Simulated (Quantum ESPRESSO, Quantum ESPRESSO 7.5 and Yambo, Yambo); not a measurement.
## BiSI (2H monolayer (Janus)): G0W0 with Yambo, start to end

Aim: the G0W0 gap of BiSI (2H monolayer (Janus)) on PBE, step by step.

Main program and level: Quantum ESPRESSO 7.5 and Yambo 5.3.0; PBE and many-body steps on it, plane waves.

### Step 1. The structure

The cell holds 3 atoms: 1 Bi, 1 S and 1 I. Cell: a = 4.086 Å, b = 4.086 Å, c = 16.000 Å, α = 90.0°, β = 90.0°, γ = 120.0°. Vacuum lies along c.

The structure was relaxed with PBE. The runs that relaxed it are not among those shown. Spin-orbit coupling is left out unless a step names it.

### Step 2. Ground state

This step: Quantum ESPRESSO 7.5; DFT, PBE, plane waves, norm-conserving pseudopotentials.

The ground-state density comes first.

pw.in

```
&control
  calculation = 'scf'
  prefix = 'x'
  outdir = 'o'
  pseudo_dir = 'pseudo'
/
&system
  ibrav = 0
  nat = 3
  ntyp = 3
  ecutwfc = 76.0
  nbnd = 32
  force_symmorphic = .true.
/
&electrons
  conv_thr = 1e-10
  electron_maxstep = 80
  mixing_beta = 0.5
/
ATOMIC_SPECIES
  Bi 208.98 Bi.upf
  S 32.06 S.upf
  I 126.9 I.upf
CELL_PARAMETERS angstrom
  4.0858481779 0.0000000000 0.0000000000
  -2.0429240890 3.5384483181 0.0000000000
  0.0000000000 0.0000000000 16.0000000000
ATOMIC_POSITIONS crystal
  Bi 0.3333333333 0.6666666667 0.5171880968
  S 0.6666666667 0.3333333333 0.6097089142
  I 0.6666666667 0.3333333333 0.3731029890
K_POINTS automatic
  9 9 1 0 0 0
```

The run is started by

```bash
$ OMP_NUM_THREADS=1 mpirun -n 4 pw.x -nk 4 -in pw.in > pw.out
```

The program printed:

```text
Program PWSCF v.7.5 starts

     This program is part of the open-source Quantum ESPRESSO suite
     for quantum simulation of materials; please cite
         "P. Giannozzi et al., J. Phys.:Condens. Matter 21 395502 (2009);
         "P. Giannozzi et al., J. Phys.:Condens. Matter 29 465901 (2017);
         "P. Giannozzi et al., J. Chem. Phys. 152 154105 (2020);
     in publications or presentations arising from this work. More details at
     Message from routine setup:
     using ibrav=0 with symmetry is DISCOURAGED, use correct ibrav instead

     G-vector sticks info

     bravais-lattice index     =            0
     lattice parameter (alat)  =       7.7211  a.u.
     unit-cell volume          =    1561.0315 (a.u.)^3
     number of atoms/cell      =            3
     number of atomic types    =            3
     number of electrons       =        54.00
     number of Kohn-Sham states=           32
     kinetic-energy cutoff     =      76.0000  Ry
     charge density cutoff     =     304.0000  Ry
     scf convergence threshold =      1.0E-10
     mixing beta               =       0.5000
     number of iterations used =            8  plain     mixing
     Exchange-correlation= PBE
                           (   1   4   3   4   0   0   0)

     celldm(1)=   7.721134  celldm(2)=   0.000000  celldm(3)=   0.000000
     celldm(4)=   0.000000  celldm(5)=   0.000000  celldm(6)=   0.000000

     crystal axes: (cart. coord. in units of alat)
               a(1) = (   1.000000   0.000000   0.000000 )
               a(2) = (  -0.500000   0.866025   0.000000 )
               a(3) = (   0.000000   0.000000   3.915956 )

     reciprocal axes: (cart. coord. in units 2 pi/alat)
               b(1) = (  1.000000  0.577350 -0.000000 )
               b(2) = (  0.000000  1.154701  0.000000 )
               b(3) = (  0.000000 -0.000000  0.255366 )
     Pseudo is Norm-conserving + core correction, Zval = 23.0
     Generated using ONCVPSP code by D. R. Hamann
     Using radial grid of 1484 points,  7 beta functions with:
     Pseudo is Norm-conserving + core correction, Zval =  6.0
     Generated using ONCVPSP code by D. R. Hamann
     Using radial grid of 1146 points,  6 beta functions with:
     Pseudo is Norm-conserving + core correction, Zval = 25.0
     Generated using ONCVPSP code by D. R. Hamann
     Using radial grid of 1188 points,  8 beta functions with:
     Bi               23.00   208.98000     Bi( 1.00)
     S                 6.00    32.06000     S ( 1.00)
     I                25.00   126.90000     I ( 1.00)

      6 Sym. Ops. (no inversion) found

   Cartesian axes

     site n.     atom                  positions (alat units)
         1        Bi     tau(   1) = (  -0.0000000   0.5773503   2.0252856  )
         2        S      tau(   2) = (   0.5000000   0.2886751   2.3875930  )
         3        I      tau(   3) = (   0.5000000   0.2886751   1.4610547  )

     number of k points=    12
                       cart. coord. in units 2pi/alat
        k(    1) = (   0.0000000   0.0000000   0.0000000), wk =   0.0246914
        k(    2) = (   0.0000000   0.1283001   0.0000000), wk =   0.1481481
        k(    3) = (   0.0000000   0.2566001   0.0000000), wk =   0.1481481
        k(    4) = (   0.0000000   0.3849002   0.0000000), wk =   0.1481481
        k(    5) = (   0.0000000   0.5132002   0.0000000), wk =   0.1481481
        k(    6) = (   0.1111111   0.1924501   0.0000000), wk =   0.1481481
        k(    7) = (   0.1111111   0.3207501   0.0000000), wk =   0.2962963
        k(    8) = (   0.1111111   0.4490502   0.0000000), wk =   0.2962963
        k(    9) = (   0.1111111   0.5773503   0.0000000), wk =   0.1481481
        k(   10) = (   0.2222222   0.3849002   0.0000000), wk =   0.1481481
        k(   11) = (   0.2222222   0.5132002   0.0000000), wk =   0.2962963
        k(   12) = (   0.3333333   0.5773503   0.0000000), wk =   0.0493827

     Dense  grid:   139871 G-vectors     FFT dimensions: (  45,  45, 180)

     Initial potential from superposition of free atoms

     starting charge      53.9990, renormalised to      54.0000
     Starting wfcs are   30 randomized atomic wfcs +    2 random wfcs

     per-process dynamical memory:   118.5 Mb

     Self-consistent Calculation

     iteration #  1     ecut=    76.00 Ry     beta= 0.50

     Threshold (ethr) on eigenvalues was too large:
     Diagonalizing with lowered threshold

     total energy              =   -1111.90231704 Ry
     estimated scf accuracy    <       0.26374365 Ry

     iteration #  2     ecut=    76.00 Ry     beta= 0.50

     total energy              =   -1111.89478663 Ry
     estimated scf accuracy    <       0.57279448 Ry

     iteration #  3     ecut=    76.00 Ry     beta= 0.50

     total energy              =   -1111.97682993 Ry
     estimated scf accuracy    <       0.26267571 Ry

     iteration #  4     ecut=    76.00 Ry     beta= 0.50

     total energy              =   -1112.00486442 Ry
     estimated scf accuracy    <       0.00830079 Ry

     iteration #  5     ecut=    76.00 Ry     beta= 0.50

     total energy              =   -1112.00586236 Ry
     estimated scf accuracy    <       0.00054315 Ry

     iteration #  6     ecut=    76.00 Ry     beta= 0.50

     total energy              =   -1112.00591495 Ry
     estimated scf accuracy    <       0.00005489 Ry

     iteration #  7     ecut=    76.00 Ry     beta= 0.50

     total energy              =   -1112.00592356 Ry
     estimated scf accuracy    <       0.00000113 Ry

     iteration #  8     ecut=    76.00 Ry     beta= 0.50

     total energy              =   -1112.00592396 Ry
     estimated scf accuracy    <       0.00000014 Ry

     iteration #  9     ecut=    76.00 Ry     beta= 0.50

     total energy              =   -1112.00592400 Ry
     estimated scf accuracy    <          9.5E-09 Ry

     iteration # 10     ecut=    76.00 Ry     beta= 0.50

     total energy              =   -1112.00592400 Ry
     estimated scf accuracy    <          1.0E-09 Ry

     iteration # 11     ecut=    76.00 Ry     beta= 0.50

     End of self-consistent calculation

          k = 0.0000 0.0000 0.0000 ( 17531 PWs)   bands (ev):

  -174.9153-153.8804-121.7837-121.7685-121.7685 -91.9651 -91.9651 -91.9439
   -44.1809 -44.1695 -44.1695 -44.1685 -44.1685 -23.2353 -23.2353 -23.1998
   -23.1870 -23.1870 -13.7414 -12.1439  -8.9938  -2.3065  -1.8683  -1.8683
    -1.2613  -0.4271  -0.4271   1.7547   2.1435   2.1435   5.1301   5.7444

          k = 0.0000 0.1283 0.0000 ( 17507 PWs)   bands (ev):

  -174.9153-153.8804-121.7838-121.7685-121.7685 -91.9651 -91.9651 -91.9439
   -44.1807 -44.1708 -44.1670 -44.1638 -44.1629 -23.2361 -23.2318 -23.1979
   -23.1891 -23.1874 -13.6316 -12.0863  -9.0811  -2.7903  -2.0236  -1.9300
    -1.1480  -0.7367  -0.5195   1.8265   2.2027   2.3146   5.2934   5.8298

          k = 0.0000 0.2566 0.0000 ( 17461 PWs)   bands (ev):

  -174.9153-153.8804-121.7838-121.7684-121.7684 -91.9652 -91.9651 -91.9439
   -44.1757 -44.1700 -44.1679 -44.1562 -44.1536 -23.2386 -23.2230 -23.1954
   -23.1915 -23.1885 -13.3152 -11.9333  -9.3694  -3.4974  -2.3684  -2.3161
    -1.5029  -0.8680  -0.7228   1.5848   2.6323   2.6963   5.5456   6.0528

          k = 0.0000 0.3849 0.0000 ( 17472 PWs)   bands (ev):

     [... further k-points ...]

     highest occupied, lowest unoccupied level (ev):    -0.4271    1.1840

!    total energy              =   -1112.00592400 Ry
     estimated scf accuracy    <          8.0E-11 Ry

     The total energy is the sum of the following terms:
     one-electron contribution =   -2467.23945422 Ry
     hartree contribution      =    1193.44677586 Ry
     xc contribution           =    -157.04831865 Ry
     ewald contribution        =     318.83507300 Ry

     convergence has been achieved in  11 iterations

     XML data file, charge density, pseudopotentials, collected wavefunctions

=------------------------------------------------------------------------------=
   JOB DONE.
=------------------------------------------------------------------------------=
```

Run time: 41 s. Hardware: 4 MPI ranks of Arm Neoverse V1, shared host; peak memory 0.79 GiB.

Numbers from this step:

```yaml
total_energy: -15129.6114 eV
gap: 1.611 eV
k_of_the_valence_top: 0, 0, 0
k_of_the_conduction_bottom: 0, 0.4444, 0
least_direct_gap: 2.182 eV
```

The gap is indirect, with the least direct gap 0.57 eV higher.

### Step 3. Bands along the symmetry lines

Levels along a band path, at the cheap level, show where the edges lie and whether the meshes to come will hold them.

pw.in

```
&control
  calculation = 'bands'
  prefix = 'x'
  outdir = 'o'
  pseudo_dir = 'pseudo'
/
&system
  ibrav = 0
  nat = 3
  ntyp = 3
  ecutwfc = 76.0
  nbnd = 33
  force_symmorphic = .true.
/
&electrons
  conv_thr = 1e-9
  electron_maxstep = 80
  diago_full_acc = .true.
  diago_thr_init = 5e-6
/
ATOMIC_SPECIES
  Bi 208.98 Bi.upf
  S 32.06 S.upf
  I 126.9 I.upf
CELL_PARAMETERS angstrom
  4.0858481779 0.0000000000 0.0000000000
  -2.0429240890 3.5384483181 0.0000000000
  0.0000000000 0.0000000000 16.0000000000
ATOMIC_POSITIONS crystal
  Bi 0.3333333333 0.6666666667 0.5171880968
  S 0.6666666667 0.3333333333 0.6097089142
  I 0.6666666667 0.3333333333 0.3731029890
K_POINTS crystal
  25
  0.00000000 0.00000000 0.00000000 1
  0.06250000 0.00000000 0.00000000 1
  0.12500000 0.00000000 0.00000000 1
  0.18750000 0.00000000 0.00000000 1
  0.25000000 0.00000000 0.00000000 1
  0.31250000 0.00000000 0.00000000 1
  0.37500000 0.00000000 0.00000000 1
  0.43750000 0.00000000 0.00000000 1
  0.50000000 0.00000000 0.00000000 1
  0.47916667 0.04166667 0.00000000 1
  0.45833333 0.08333333 0.00000000 1
  0.43750000 0.12500000 0.00000000 1
  0.41666666 0.16666666 0.00000000 1
  0.39583333 0.20833333 0.00000000 1
  0.37500000 0.25000000 0.00000000 1
  0.35416666 0.29166666 0.00000000 1
  0.33333333 0.33333333 0.00000000 1
  0.29166666 0.29166666 0.00000000 1
  0.25000000 0.25000000 0.00000000 1
  0.20833333 0.20833333 0.00000000 1
  0.16666666 0.16666666 0.00000000 1
  0.12500000 0.12500000 0.00000000 1
  0.08333333 0.08333333 0.00000000 1
  0.04166667 0.04166667 0.00000000 1
  0.00000000 0.00000000 0.00000000 1
```

The program printed:

```text
[banner, memory and clock lines left out]
Program PWSCF v.7.5 starts

     Atomic positions and unit cell read from directory:
     o/x.save/

     Message from routine setup:
     using ibrav=0 with symmetry is DISCOURAGED, use correct ibrav instead

     G-vector sticks info

     bravais-lattice index     =            0
     lattice parameter (alat)  =       7.7211  a.u.
     unit-cell volume          =    1561.0315 (a.u.)^3
     number of atoms/cell      =            3
     number of atomic types    =            3
     number of electrons       =        54.00
     number of Kohn-Sham states=           33
     kinetic-energy cutoff     =      76.0000  Ry
     charge density cutoff     =     304.0000  Ry
     Exchange-correlation= PBE
                           (   1   4   3   4   0   0   0)

     celldm(1)=   7.721134  celldm(2)=   0.000000  celldm(3)=   0.000000
     celldm(4)=   0.000000  celldm(5)=   0.000000  celldm(6)=   0.000000

     crystal axes: (cart. coord. in units of alat)
               a(1) = (   1.000000   0.000000   0.000000 )
               a(2) = (  -0.500000   0.866025   0.000000 )
               a(3) = (   0.000000   0.000000   3.915956 )

     reciprocal axes: (cart. coord. in units 2 pi/alat)
               b(1) = (  1.000000  0.577350 -0.000000 )
               b(2) = (  0.000000  1.154701  0.000000 )
               b(3) = (  0.000000 -0.000000  0.255366 )
     Pseudo is Norm-conserving + core correction, Zval = 23.0
     Generated using ONCVPSP code by D. R. Hamann
     Using radial grid of 1484 points,  7 beta functions with:
     Pseudo is Norm-conserving + core correction, Zval =  6.0
     Generated using ONCVPSP code by D. R. Hamann
     Using radial grid of 1146 points,  6 beta functions with:
     Pseudo is Norm-conserving + core correction, Zval = 25.0
     Generated using ONCVPSP code by D. R. Hamann
     Using radial grid of 1188 points,  8 beta functions with:
     Bi               23.00   208.98000     Bi( 1.00)
     S                 6.00    32.06000     S ( 1.00)
     I                25.00   126.90000     I ( 1.00)

      6 Sym. Ops. (no inversion) found

   Cartesian axes

     site n.     atom                  positions (alat units)
         1        Bi     tau(   1) = (  -0.0000000   0.5773503   2.0252856  )
         2        S      tau(   2) = (   0.5000000   0.2886751   2.3875930  )
         3        I      tau(   3) = (   0.5000000   0.2886751   1.4610547  )

     number of k points=    25
                       cart. coord. in units 2pi/alat
        k(    1) = (   0.0000000   0.0000000   0.0000000), wk =   0.0800000
        k(    2) = (   0.0625000   0.0360844   0.0000000), wk =   0.0800000
        k(    3) = (   0.1250000   0.0721688   0.0000000), wk =   0.0800000
[...]
[... 13 further rows ...]
        k(   24) = (   0.0416667   0.0721688   0.0000000), wk =   0.0800000
        k(   25) = (   0.0000000   0.0000000   0.0000000), wk =   0.0800000

     Dense  grid:   139871 G-vectors     FFT dimensions: (  45,  45, 180)

     The potential is recalculated from file :
     o/x.save/charge-density

     Starting wfcs are   30 randomized atomic wfcs +    3 random wfcs

     Band Structure Calculation

     End of band structure calculation

          k = 0.0000 0.0000 0.0000 ( 17531 PWs)   bands (ev):

  -174.9153-153.8805-121.7838-121.7685-121.7685 -91.9652 -91.9652 -91.9440
   -44.1810 -44.1695 -44.1695 -44.1686 -44.1686 -23.2354 -23.2354 -23.1999
   -23.1870 -23.1870 -13.7414 -12.1440  -8.9938  -2.3066  -1.8683  -1.8683
    -1.2613  -0.4271  -0.4271   1.7547   2.1435   2.1435   5.1301   5.7445
     6.1536

          k = 0.0625 0.0361 0.0000 ( 17511 PWs)   bands (ev):

  -174.9153-153.8805-121.7838-121.7685-121.7685 -91.9652 -91.9652 -91.9440
[...]
6.2893

          k = 0.1250 0.0722 0.0000 ( 17495 PWs)   bands (ev):

  -174.9153-153.8805-121.7838-121.7685-121.7685 -91.9652 -91.9652 -91.9440
[...]
6.5762

[...]
k = 0.0417 0.0722 0.0000 ( 17497 PWs)   bands (ev):

  -174.9153-153.8805-121.7838-121.7685-121.7685 -91.9652 -91.9652 -91.9440
[...]
6.3297

          k = 0.0000 0.0000 0.0000 ( 17531 PWs)   bands (ev):

  -174.9153-153.8805-121.7838-121.7685-121.7685 -91.9652 -91.9652 -91.9440
[...]
-23.1870 -23.1870 -13.7414 -12.1440  -8.9938  -2.3066  -1.8683  -1.8683
    -1.2613  -0.4271  -0.4271   1.7547   2.1435   2.1435   5.1301   5.7445
     6.1538

     XML data file, pseudopotentials, collected wavefunctions
```

The job ended after 22 s (4 MPI ranks; peak memory 0.6 GiB).

This step gave:

```yaml
gap: 1.580 eV
k_of_the_valence_top: 0, 0, 0
k_of_the_conduction_bottom: 0.5, 0, 0
least_direct_gap: 2.182 eV
```

The gap is 1.580 eV, −0.031 eV from the run before at this level.

The electronic bands at the labelled points (eV, zero at the top of the highest filled band):

```csv
point,band 24,band 25,band 26,band 27,band 28,band 29,band 30,band 31
Γ,-1.44,-0.83,0.00,0.00,2.18,2.57,2.57,5.56
halfway,-2.03,-1.06,-0.53,-0.35,1.96,3.13,3.21,6.03
M,-2.49,-1.20,-0.71,-0.63,1.58,3.25,3.35,6.47
halfway,-2.87,-1.40,-0.77,-0.64,2.00,3.09,3.76,7.02
K,-2.98,-1.88,-0.73,-0.59,1.94,3.71,3.80,7.61
halfway,-2.24,-0.99,-0.75,-0.28,2.40,2.58,3.50,6.33
Γ,-1.44,-0.83,0.00,0.00,2.18,2.57,2.57,5.56
```

(Part 1 of 3 ends here.)

[Paths, hosts, dates, memory and timing lines, banners, echoed tables and standing remarks are left out of the program output.]

[Logs are printed without paths, hosts, clocks, repeated set-up lines and the standing remarks that a program may print on its own settings, such as how far it seeks lower states.]

[Runs of the session that timed out or met a known fault of the program may be left out.]

[Hosts, paths, dates, database ids (printed as entryN), source tags and the programs' standing remarks are cut or masked in the printed files.]
